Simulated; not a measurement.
Computed results, one entry a study. Some values are withheld and marked by numbers in brackets.

```cif
data_si2moas4
_symmetry_space_group_name_H-M 'P 1'
_symmetry_Int_Tables_number 1
_cell_length_a 3.5583
_cell_length_b 3.5583
_cell_length_c 40.9449
_cell_angle_alpha 90.000
_cell_angle_beta 90.000
_cell_angle_gamma 120.000
_cell_volume 448.97
loop_
_atom_site_label
_atom_site_type_symbol
_atom_site_fract_x
_atom_site_fract_y
_atom_site_fract_z
_atom_site_occupancy
As1 As 0.00000 0.00000 0.21981 1
Si2 Si 0.33333 0.66667 0.24742 1
As3 As 0.33333 0.66667 0.30461 1
Mo4 Mo 0.00000 0.00000 0.34127 1
As5 As 0.33333 0.66667 0.37794 1
Si6 Si 0.33333 0.66667 0.43506 1
As7 As 0.00000 0.00000 0.46267 1
As8 As 0.33333 0.66667 0.53739 1
Si9 Si 0.66667 0.33333 0.56495 1
As10 As 0.66667 0.33333 0.62208 1
Mo11 Mo 0.33333 0.66667 0.65874 1
As12 As 0.66667 0.33333 0.69539 1
Si13 Si 0.66667 0.33333 0.75258 1
As14 As 0.33333 0.66667 0.78019 1
_calc_subject 'MoSi2As4 bilayer (AB) in a perpendicular field'
_calc_method 'plane-wave DFT, PBE-D3(BJ), built-in PAW (and 5 further levels or steps)'
_calc_program 'unnamed code'
_calc_settings_of_one_run 'cutoff 420 eV, 18×18×1 k-mesh, Fermi-Dirac occupations, smearing width 0.02585 eV, 2 layers, stack MoSi2As4 bilayer (AB), PAW set soft 2'
_calc_cost '13 runs, 42 min in all on 4 threads of Intel Xeon Platinum 8375C at 2.90GHz (Ice Lake), shared host (the runs of this entry)'
_calc_notes 'The program’s warnings: xc potential rough in thin density. Semilocal functionals give gaps that are too small, and excitons are not included. The field series itself is without spin-orbit coupling'
_calc_gap_without_field '0.647 eV'
_calc_ionisation_energy_upper_face '4.79 eV'
_calc_electron_affinity_upper_face '4.15 eV'
_calc_step_between_the_vacuum_levels '0.0399 eV'
_calc_equivalent_conductor_thickness_atoms_held '24.0 Å'
_calc_equivalent_conductor_thickness_atoms_relaxed '24.1 Å'
_calc_largest_split_over_2k_that_stays_linear_in_k_at_0_v_a '[1]'
_calc_largest_split_over_2k_that_stays_linear_in_k_at_minus_0p2_v_a '0.316 eV Å'
```

**Question.** What are the withheld values?

[1] largest split over 2k that stays linear in k at 0 V/Å (MoSi2As4 bilayer, AB): 0.110 eV Å. Letting the atoms follow the field adds 0.11 Å to the equivalent conductor thickness: the ionic part of the response.

[Logs are printed without paths, hosts, clocks, repeated set-up lines and the standing remarks that a program may print on its own settings, such as how far it seeks lower states.]

[Hosts, paths, dates, database ids (printed as entryN), source tags and the programs' standing remarks are cut or masked in the printed files.]

[Maps of the electrostatic potential energy from the program leave out the sawtooth potential of an applied field or a dipole correction, so their vacuum need not be flat; planar profiles and work functions include it.]
